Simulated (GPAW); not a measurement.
Records of electronic-structure calculations.

### STM contrast on Sc2COS MXene monolayer

The cell holds 5 atoms: 1 S, 2 Sc, 1 C and 1 O. Cell: a = 3.309 Å, b = 3.309 Å, c = 21.285 Å, α = 90.0°, β = 90.0°, γ = 120.0°. Vacuum lies along c.

```xyz
5
Lattice="3.3087 0.0000 0.0000 -1.6544 2.8654 0.0000 0.0000 0.0000 21.2853" Properties=species:S:1:pos:R:3
S     0.0000    1.9103    8.0000
Sc    1.6544    0.9551    9.6390
C     0.0000    0.0000   10.9000
Sc    0.0000    1.9103   12.5800
O     1.6544    0.9551   13.2853
```

```
method                              : GPAW, PAW setups; slab in vacuum (and 1 further level or step)
program                             : GPAW 26.7.0
settings of one run                 : mode pw, cutoff 500 eV, PBE, k mesh (12, 12), fermi-dirac smearing, smearing width 0.05 eV, nbands 160, dipole on, probe 5.8 Å, height 4 Å, vac 8 Å, STM (-2, -1, 1.5) V
cost                                : 3 runs, 51 min in all on 1 thread of Arm Neoverse N1, shared host (the runs of this entry)
notes                               : The images are of Tersoff-Hamann type: an s-wave tip, no tip-sample forces, heights closer than in a microscope. The relaxation of atoms and cell ran in a fully periodic cell without the dipole layer, so the atoms of this polar layer felt a small spurious field. The layer’s cell and atoms come from the relaxation; spin-orbit coupling and temperature are left out.
work function, upper and lower face : 6.163 and 6.622 eV
dipole along the normal             : 0.0233 e Å
corrugation at -2 V                 : 0.435 Å as printed, 0.26 Å or less without short-wave noise
corrugation at -1 V                 : 0.289 Å as printed, 0.16 Å or less without short-wave noise
corrugation at 1.5 V                : 0.143 Å as printed, 0.069 Å or less without short-wave noise
```

At -2 V, -1 V and 1.5 V GPAW's map carries short-wave noise, which can't be real at this height: without waves under 1.5 Å it spans 0.26 Å against 0.44 Å printed, 0.16 Å against 0.29 Å printed and 0.069 Å against 0.14 Å printed. The reading below uses the filtered value, which may still be too high. The corrugation at constant current is largest at -2 V, where the tip height varies by 0.26 Å over the cell. Negative sample bias images filled states, positive bias empty ones.

[Logs are printed without paths, hosts, clocks, repeated set-up lines and the standing remarks that a program may print on its own settings, such as how far it seeks lower states.]

[Hosts, paths, dates, database ids (printed as entryN), source tags and the programs' standing remarks are cut or masked in the printed files.]
